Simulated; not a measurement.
# Dielectric response of BaF2 (110) films, part 4 of 4

Wanted: ε of fluorite BaF2 (110) by finite fields on slabs, and the band edges against the vacuum where run.

Plane-wave DFT, PBEsol, built-in PAW.

So far, gap on the k-mesh (eV): step 2 (relaxation, 12 atoms, units 4) 5.76; step 14 (atoms held, 27 atoms, units 9, field 0.1 V/Å) 4.87; step 15 (atoms held, 27 atoms, units 9, field -0.1 V/Å) 4.87; step 17 (relaxing in the field, 27 atoms, units 9, field 0.05 V/Å) 5.60; step 18 (relaxing in the field, 27 atoms, units 9, field -0.05 V/Å) 5.60.

## (19) Response with the atoms relaxed, 27 atoms, units 9

This step: plane-wave DFT, PBEsol, built-in PAW; response to a field along the normal, atoms relaxed.

Numbers from this step:

```yaml
equivalent_conductor_thickness_p_eps_0ae: 17.63 Å
inner_field_over_outer_field: 0.1121
local_eps_in_the_middle: 8.920
```

Local field over the applied field, running mean. From the potentials at -0.05 and 0.05 V/Å; running mean over 2.192 Å, taken twice. Table of local field over applied field by z:

z (Å), local field over applied field and a bar from the least value:
```
        5      0.999 ##############################
        6      0.994 ##############################
        7      0.874 ##########################
        8      0.558 #################
        9      0.162 ######
       10     -0.045 
       11      0.093 ####
       12      0.210 #######
       13      0.135 #####
       14      0.078 ####
       15      0.113 #####
       16      0.132 #####
       17      0.111 ####
       18      0.111 ####
       19      0.131 #####
       20      0.118 #####
       21      0.088 ####
       22      0.115 #####
       23      0.175 ######
       24      0.137 #####
       25      0.049 ###
       26      0.027 ##
       27      0.290 ##########
       28      0.745 #######################
       29      0.969 #############################
       30      0.997 ##############################
       31      1.000 ##############################
```

The induced dipole is that of a conductor 17.63 Å thick.

## (20) Electronic ε from the series

This step: plane-wave DFT, PBEsol, built-in PAW; permittivity from the thickness series, atoms held.

Each added layer adds t(1 − 1/ε) to the dipole term, so the slope against thickness gives ε without a choice of where the film ends.

This step gave:

| Item | Value |
| --- | --- |
| slope | 0.5863 |
| intercept of the fit | 1.515 Å |
| ε of the interior | 2.417 |

Equivalent conductor thickness against distance between the outer atoms:

```tsv
distance between the outer atoms (Å)	equivalent conductor thickness (Å)
6.31	5.21
10.60	7.73
17.05	11.5
```

By hand, from the thinnest and the thickest film: slope = (11.506 − 5.212) / (17.045 − 6.311) = 0.586, so ε = 1/(1 − 0.586) = 2.42.

## (21) Static ε from the series

This step: plane-wave DFT, PBEsol, built-in PAW; permittivity from the thickness series, atoms relaxed.

The same fit for the relaxed films. The nearer its slope lies to 1, the more ε hangs on small errors.

This step gave:

| Property | Result |
| --- | --- |
| slope | 0.8931 |
| intercept of the fit | 2.412 Å |
| ε of the interior | 9.353 |

Table of equivalent conductor thickness by distance between the outer atoms:

```tsv
distance between the outer atoms (Å)	equivalent conductor thickness (Å)
6.31	8.05
17.05	17.6
```

By hand, from the thinnest and the thickest film: slope = (17.634 − 8.048) / (17.045 − 6.311) = 0.893, so ε = 1/(1 − 0.893) = 9.35. One nm of such a film has the capacitance of 3.9/9.35 = 0.42 nm of SiO₂ (its equivalent oxide thickness).

## (22) A changed input: efield.ramp_width = 0.15

This step: plane-wave DFT, PBEsol, built-in PAW.

System of this step: BaF2 (110), 4 units. The cell holds 12 atoms: 4 Ba and 8 F. Its edges and angles: a = 4.384 Å, b = 6.200 Å, c = 24.576 Å, α = 90.0°, β = 90.0°, γ = 90.0°. It derives from BaF2 (fluorite BaF2). Vacuum lies along c.

A run with a changed input: it repeats the earlier run at 0.1 V/Å, 4 units with efield.ramp_width from 0.06 to 0.15.

input.yaml

```yaml
crystal:
  lattice:
    - [4.38406204, 0.0, 0.0]
    - [0.0, 6.2, 0.0]
    - [0.0, 0.0, 24.576093065]
  atoms:
    - { symbol: Ba, position: [0.5, 0.5, 0.3759340283] }
    - { symbol: F, position: [0.0, 0.729312581, 0.3716040115] }
    - { symbol: F, position: [0.0, 0.270687419, 0.3716040115] }
    - { symbol: Ba, position: [0.0, 0.0, 0.4519050593] }
    - { symbol: F, position: [0.5, 0.2493797742, 0.4573063208] }
    - { symbol: F, position: [0.5, 0.7506202258, 0.4573063208] }
    - { symbol: Ba, position: [0.5, 0.5, 0.5480949417] }
    - { symbol: F, position: [0.0, 0.7493797751, 0.5426936792] }
    - { symbol: F, position: [0.0, 0.2506202249, 0.5426936792] }
    - { symbol: Ba, position: [0.0, 0.0, 0.6240659722] }
    - { symbol: F, position: [0.5, 0.2293125811, 0.6283959878] }
    - { symbol: F, position: [0.5, 0.7706874189, 0.6283959878] }
kpoints:
  mp_grid: { grid: [6, 4, 1] }
hamiltonian:
  xc: pbesol
scf:
  occupations: { method: fixed }
  convergence: { dr2_threshold: 1.0e-10 }
efield:
  axis: 3
  dipole_correction: true
  ramp_position: 0.97
  ramp_width: 0.15
  amplitude: 0.1
output:
  write_potential: true
  write_density: true
  volumetric_format: npy
```

Launch:

```
dft run input.yaml --threads 4 --pin off --max-ram 8192MiB --backend cpu --events-out ev --progress --plain --runs-dir out
```

Numbers of over 12 decimals in the logs are rounded to 6 here.

Output:

```text
[...]
Crystal: 12 atoms, lattice volume = 668.007 Å³
Basis set: ecut = 420 eV, 13069 PW (Γ)
Bands: 60, of which v1, the nominal top of the filled ones, is band 48 counted from 1 (47 counted from 0)
Symmetry: 4 space group operations
k-points: 12 of 24
[...]
SCF iter   1: F=—  HF=-29884.798603 eV  |F-HF|=—  |Δ(HF+E_count)|=         —  Δρ=5.56e-2  dr2=2.46e1  ethr=3.10e-3  p=0.141 e·Å  D=3.83e-2 V/Å  ΔV_dip=-0.94 eV  dr2_dipole=2.42e-3  V_vac-E_F(+/−)=14.17/13.09 eV  ⟨swp⟩=6.5  Hψ=2718  notcnv=0  defer=119
[...]
SCF iter  13: F=-29876.978166 eV  HF=-29876.978166 eV  |F-HF|=1.09e-11  |Δ(HF+E_count)|=  1.02e-10  Δρ=5.49e-8  dr2=8.49e-12  ethr=1.00e-12  p=0.078 e·Å  D=2.12e-2 V/Å  ΔV_dip=-0.52 eV  dr2_dipole=3.72e-15  V_vac-E_F(+/−)=7.24/5.74 eV  ⟨swp⟩=22.9  Hψ=4111  notcnv=0
SCF 1 converged in 13 iterations: F = -29876.978166 eV  dr2 = 8.49e-12
[...]
SCF converged after 13 iterations
[...]
Free energy (F): -29876.978166 eV
[...]
Internal energy: -29876.978166 eV  (E = F + TS)
E sigma→0 (E₀):  -29876.978166 eV
Fermi energy:    -3.001553 eV
Dipole field:    D = 0.021203 V/Å  (p = 0.078274 e·Å, saw-weighted, corrected)
Work function:   not extracted (applied field tilts the vacuum); planar V_es + V_field profile in the machine report
[...]
--- Band table (eV; the first three rows and the last of 12) ---
  k-point 0: bands = [... 44 lower, -3.2820, -3.2276, -3.1287, -3.0033, 2.4217, 3.0034, 3.5297, 3.9209, ... 8 higher]
  k-point 1: bands = [... 44 lower, -3.3323, -3.2799, -3.0962, -3.0806, 2.6698, 3.2645, 3.8062, 4.0264, ... 8 higher]
  k-point 2: bands = [... 44 lower, -3.3361, -3.3165, -3.1297, -3.0681, 3.1443, 3.5992, 3.7209, 4.1904, ... 8 higher]
  k-point 11: bands = [... 44 lower, -3.3374, -3.3063, -3.2998, -3.2020, 4.1693, 4.1756, 4.4101, 4.6739, ... 8 higher]
```

Elapsed: 10 s, on 4 threads of Intel Xeon 6975P-C (Granite Rapids), shared host; peak memory 1.4 GiB; 38 s of CPU time.

Numbers from this step:

* gap on the k-mesh: 5.423 eV
* dipole along the normal: 0.07827 e·Å

```tsv
quantity	this run	earlier run	difference
dipole along the normal (e·Å)	0.07827	0.07829	-1.4e-5
gap on the k-mesh (eV)	5.423	5.407	0.017
```

What moves beyond 0.01 in its unit (for the dipole 0.5 % and 5e-5 e·Å): gap on the k-mesh (+0.0165 eV).

## (23) Varying the input

Another changed input: it repeats the earlier run at 0.1 V/Å, 4 units with efield.dipole_correction from true to false and efield.amplitude from 0.1 to -0.1.

Changes to input.yaml since step 22:

```diff
@@ -27,6 +27,6 @@
   axis: 3
-  dipole_correction: true
+  dipole_correction: false
   ramp_position: 0.97
-  ramp_width: 0.15
-  amplitude: 0.1
+  ramp_width: 0.06
+  amplitude: -0.1
 output:
```

Output:

```text
[...]
Crystal: 12 atoms, lattice volume = 668.007 Å³
Basis set: ecut = 420 eV, 13069 PW (Γ)
Bands: 60, of which v1, the nominal top of the filled ones, is band 48 counted from 1 (47 counted from 0)
Symmetry: 4 space group operations
k-points: 12 of 24
[...]
SCF iter   1: F=—  HF=-29877.033913 eV  |F-HF|=—  |Δ(HF+E_count)|=         —  Δρ=6.74e-3  dr2=2.07e-1  ethr=1.77e-3  p=0.000 e·Å  V_vac-E_F(+/−)=4.93/7.18 eV  ⟨swp⟩=5.8  Hψ=2946  notcnv=0  defer=108
[...]
SCF iter  10: F=-29876.979221 eV  HF=-29876.979221 eV  |F-HF|=8.37e-11  |Δ(HF+E_count)|=  2.33e-10  Δρ=7.25e-8  dr2=3.07e-11  ethr=1.00e-12  p=-0.099 e·Å  V_vac-E_F(+/−)=5.25/7.45 eV  ⟨swp⟩=24.2  Hψ=4817  notcnv=0
SCF 1 converged in 10 iterations: F = -29876.979221 eV  dr2 = 3.07e-11
[...]
SCF converged after 10 iterations
Free energy (F): -29876.979221 eV
[...]
Internal energy: -29876.979221 eV  (E = F + TS)
E sigma→0 (E₀):  -29876.979221 eV
Fermi energy:    -2.880977 eV
Dipole field:    D = -0.026916 V/Å  (p = -0.099365 e·Å, saw-weighted)
Work function:   not extracted (applied field tilts the vacuum); planar V_es + V_field profile in the machine report
[...]
--- Band table (eV; the first three rows and the last of 12) ---
  k-point 0: bands = [... 44 lower, -3.2132, -3.1289, -3.0081, -2.8829, 2.4019, 3.1334, 3.2463, 3.9682, ... 8 higher]
  k-point 1: bands = [... 44 lower, -3.2672, -3.1718, -2.9757, -2.9615, 2.6466, 3.4158, 3.4852, 4.0698, ... 8 higher]
  k-point 2: bands = [... 44 lower, -3.2749, -3.2627, -3.0135, -2.9476, 3.1360, 3.5588, 3.8783, 4.1637, ... 8 higher]
  k-point 11: bands = [... 44 lower, -3.2179, -3.1860, -3.1791, -3.0856, 4.2361, 4.2446, 4.4290, 4.7545, ... 8 higher]
```

It took 9 s on 4 threads; peak memory 1.4 GiB.

```tsv
quantity	this run	earlier run	difference
dipole along the normal (e·Å)	-0.09936	0.07829	-0.18
gap on the k-mesh (eV)	5.283	5.407	-0.12
```

The applied field differs between the two, so the dipoles differ in any case.

With the dipole correction off, the periodic images add a field of their own to the typed one.

Besides the dipole, what moves beyond 0.01 in its unit (for the dipole 0.5 % and 5e-5 e·Å): gap on the k-mesh (-0.124 eV).

These numbers are not those of the isolated slab.

## (24) What came out

```
electronic ε from the thickness series : 2.42
static ε from the thickness series     : 9.35
local electronic ε, middle of 9 units  : 2.40
```

In words: The films give an electronic ε of 2.42 and a static ε of 9.35. The slope of the series and the field inside the thickest film give 2.42 and 2.40, in agreement. Ions raise ε from 2.42 to 9.35. The static value rests on two thicknesses alone. The in-plane lattice constants are held at typed bulk values. Semilocal functionals tend to overestimate the electronic ε a little.

[Logs are printed without paths, hosts, clocks, repeated set-up lines and the standing remarks that a program may print on its own settings, such as how far it seeks lower states.]

[Hosts, paths, dates, database ids (printed as entryN), source tags and the programs' standing remarks are cut or masked in the printed files.]

[Maps of the electrostatic potential energy from the program leave out the sawtooth potential of an applied field or a dipole correction, so their vacuum need not be flat; planar profiles and work functions include it.]
